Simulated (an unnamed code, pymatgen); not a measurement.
## SiAgF6: diffraction from a script

Wanted: positions, intensities and indices of the lines of SiAgF6. The structure is made up (other elements in a known structure type) and was relaxed with DFT (PBE) in that symmetry; it need not be stable.

Library: pymatgen 2026.9.24; kinematic powder X-ray diffraction, neutral independent atoms without anomalous dispersion, Lorentz-polarisation factor of an unpolarised beam without monochromator. For the neutron runs: kinematic powder neutron diffraction, constant wavelength, bound coherent scattering lengths of natural elements, Lorentz factor 1/(sin² θ cos θ), nuclear scattering alone.

## Run 1: Cu Kα (mean) X-rays, λ = 1.54184 Å

Contents of run.py:

```python
from pymatgen.analysis.diffraction.xrd import XRDCalculator
from pymatgen.core import Lattice, Structure

s = Structure.from_spacegroup(
    "P-1", Lattice.from_parameters(4.98253, 5.25371, 5.33268, 116.7945, 90.01461, 116.23879),
    ["Ag", "Si", "F", "F", "F"],
    [[0, 0, 0],
     [0.5, 0, 0.5],
     [0.30204, 0.14831, 0.74428],
     [0.81845, 0.36385, 0.68642],
     [0.59544, 0.86074, 0.70863]], tol=1e-3)
print(s.composition.formula, "|", len(s), "sites | density %.3f g/cm^3" % s.density)
calc = XRDCalculator(wavelength="CuKa", debye_waller_factors={"Ag": 0.29, "Si": 0.38, "F": 0.39})
pat = calc.get_pattern(s, two_theta_range=(0, 50))
print("2theta      d       I   hkl x multiplicity")
for tt, d, i, hkls in zip(pat.x, pat.d_hkls, pat.y, pat.hkls):
    if i >= 1:
        print("%7.3f %7.4f %7.2f  " % (tt, d, i) + " ".join("(" + " ".join(map(str, h["hkl"])) + ")x%d" % h["multiplicity"] for h in hkls))
```

```console
$ python run.py
```

```text
Si1 Ag1 F6 | 8 sites | density 3.835 g/cm^3
2theta      d       I   hkl x multiplicity
 19.254  4.6099   13.53  (0 0 1)x2
 20.521  4.3281   10.92  (1 0 0)x2
 20.597  4.3122   11.61  (0 1 -1)x2
 21.296  4.1723   14.47  (1 -1 0)x2
 21.818  4.0736  100.00  (0 1 0)x2
 24.452  3.6404   71.89  (1 0 -1)x2
 24.532  3.6286   71.25  (1 -1 1)x2
 31.689  2.8236   21.99  (1 0 1)x2
 32.665  2.7415   29.18  (1 -1 -1)x2
 33.330  2.6882    9.69  (1 1 -1)x2
 33.704  2.6593   17.39  (0 1 -2)x2
 34.383  2.6083   14.15  (1 -2 1)x2
 36.021  2.4933   13.11  (0 1 1)x2
 36.084  2.4892    5.93  (2 -1 0)x2
 38.295  2.3504   12.38  (0 2 -1)x2
 38.405  2.3439   26.82  (1 -2 0)x2
 39.080  2.3049    1.34  (0 0 2)x2
 39.116  2.3029    7.67  (1 -1 2)x2
 39.447  2.2843    4.72  (1 0 -2)x2
 40.443  2.2304   20.53  (1 1 -2)x2
 40.846  2.2093   19.36  (2 -1 1)x2
 41.440  2.1790    7.33  (2 0 -1)x2
 41.739  2.1640    6.21  (2 0 0)x2
 41.900  2.1561    8.67  (0 2 -2)x2
 42.369  2.1333    6.67  (2 -2 1)x2
 43.375  2.0861    8.31  (2 -2 0)x2
 44.481  2.0368    7.18  (0 2 0)x2
 49.200  1.8519    7.64  (1 0 2)x2
 49.545  1.8398   14.09  (1 1 1)x2
```

It took 0.83 s on 4 threads of AMD EPYC 9B45 (Zen 5) (shared host), peak memory 0.17 GiB.

29 lines are printed; the strongest is 010 at 21.82° (d = 4.074 Å).

## Run 2: neutrons of λ = 2.41 Å

File POSCAR:

```
sample
1.0
    4.9825348400     0.0000000000     0.0000000000
   -2.3227346900     4.7123637300     0.0000000000
   -0.0013594300    -2.6807579000     4.6098840100
Ag Si F
1 1 6
Direct
0.00000000 0.00000000 0.00000000
0.50000000 0.00000000 0.50000000
0.30204000 0.14831000 0.74428000
0.69796000 0.85169000 0.25572000
0.81845000 0.36385000 0.68642000
0.18155000 0.63615000 0.31358000
0.59544000 0.86074000 0.70863000
0.40456000 0.13926000 0.29137000
```

Contents of run.py:

```python
from pymatgen.analysis.diffraction.neutron import NDCalculator
from pymatgen.core import Structure

s = Structure.from_file("POSCAR")
print(s.composition.formula, "|", len(s), "sites | density %.3f g/cm^3" % s.density)
calc = NDCalculator(wavelength=2.41)
pat = calc.get_pattern(s, two_theta_range=(0, 80))
print("2theta      d       I   hkl x multiplicity")
for tt, d, i, hkls in zip(pat.x, pat.d_hkls, pat.y, pat.hkls):
    if i >= 2:
        print("%7.3f %7.4f %7.2f  " % (tt, d, i) + " ".join("(" + " ".join(map(str, h["hkl"])) + ")x%d" % h["multiplicity"] for h in hkls))
```

```console
$ python run.py
```

```text
Si1 Ag1 F6 | 8 sites | density 3.835 g/cm^3
2theta      d       I   hkl x multiplicity
 30.306  4.6099   13.00  (0 0 1)x2
 32.331  4.3281   13.71  (1 0 0)x2
 32.454  4.3122   11.65  (0 1 -1)x2
 33.574  4.1723    4.24  (1 -1 0)x2
 34.411  4.0736   80.60  (0 1 0)x2
 38.659  3.6404   57.97  (1 0 -1)x2
 38.790  3.6286   57.53  (1 -1 1)x2
 50.523  2.8236    5.02  (1 0 1)x2
 52.150  2.7415   23.64  (1 -1 -1)x2
 53.263  2.6882    2.73  (1 1 -1)x2
 53.890  2.6593    2.91  (0 1 -2)x2
 57.801  2.4933   14.65  (0 1 1)x2
 57.907  2.4892    7.38  (2 -1 0)x2
 59.551  2.4265   26.26  (1 1 0)x2
 61.686  2.3504   18.98  (0 2 -1)x2
 61.876  2.3439  100.00  (1 -2 0)x2
 63.039  2.3049   37.31  (0 0 2)x2
 63.102  2.3029    4.42  (1 -1 2)x2
 65.404  2.2304   76.80  (1 1 -2)x2
 66.108  2.2093   72.04  (2 -1 1)x2
 66.324  2.2029   53.31  (1 -2 2)x2
 67.149  2.1790    6.89  (2 0 -1)x2
 67.402  2.1717   33.48  (2 -1 -1)x2
 68.783  2.1333    6.06  (2 -2 1)x2
```

Run time: 0.99 s on 4 threads of AMD EPYC 9B45 (Zen 5) (shared host), peak memory 0.17 GiB.

24 lines are printed; the strongest is 1 -2 0 at 61.88° (d = 2.344 Å).

## Run 3: Cu Kα (mean) X-rays, λ = 1.54184 Å

File run.py:

```python
from pymatgen.analysis.diffraction.xrd import XRDCalculator
from pymatgen.core import Structure

s = Structure.from_file("POSCAR")
print(s.composition.formula, "|", len(s), "sites | density %.3f g/cm^3" % s.density)
calc = XRDCalculator(wavelength="CuKa")
pat = calc.get_pattern(s, two_theta_range=(1, 40))
from math import pi
print("  2theta        Q        d        I  hkl")
for tt, d, i, hkls in zip(pat.x, pat.d_hkls, pat.y, pat.hkls):
    if i >= 2:
        print(f"{tt:8.3f} {2 * pi / d:8.4f} {d:8.4f} {i:8.2f}  " + " ".join("(" + " ".join(map(str, h["hkl"])) + ")x%d" % h["multiplicity"] for h in hkls))
```

```console
$ python run.py
```

```text
Si1 Ag1 F6 | 8 sites | density 3.835 g/cm^3
  2theta        Q        d        I  hkl
  19.254   1.3630   4.6099    13.46  (0 0 1)x2
  20.521   1.4517   4.3281    10.87  (1 0 0)x2
  20.597   1.4571   4.3122    11.55  (0 1 -1)x2
  21.296   1.5059   4.1723    14.42  (1 -1 0)x2
  21.818   1.5424   4.0736   100.00  (0 1 0)x2
  24.452   1.7259   3.6404    72.06  (1 0 -1)x2
  24.532   1.7316   3.6286    71.42  (1 -1 1)x2
  31.689   2.2252   2.8236    22.19  (1 0 1)x2
  32.665   2.2919   2.7415    29.51  (1 -1 -1)x2
  33.330   2.3373   2.6882     9.78  (1 1 -1)x2
  33.704   2.3628   2.6593    17.59  (0 1 -2)x2
  34.383   2.4089   2.6083    14.31  (1 -2 1)x2
  36.021   2.5200   2.4933    13.30  (0 1 1)x2
  36.084   2.5242   2.4892     5.99  (2 -1 0)x2
  38.295   2.6733   2.3504    12.60  (0 2 -1)x2
  38.405   2.6807   2.3439    27.38  (1 -2 0)x2
  39.116   2.7284   2.3029     7.80  (1 -1 2)x2
  39.447   2.7506   2.2843     4.79  (1 0 -2)x2
```

Run time: 0.94 s on 4 threads of AMD EPYC 9B45 (Zen 5), on a shared host, peak memory 0.19 GiB.

18 lines are printed; the strongest is 010 at 21.82° (d = 4.074 Å).

**Reading.** The cell of run 1 is triclinic, P-1. In the true structure no condition holds for general hkl: the lattice is primitive. The space group sets no further condition on zones or rows. Absences alone leave P1 and P-1; intensities must choose among them.

[Logs are printed without paths, hosts, clocks, repeated set-up lines and the standing remarks that a program may print on its own settings, such as how far it seeks lower states.]

[A formula made up here can match a known compound.]
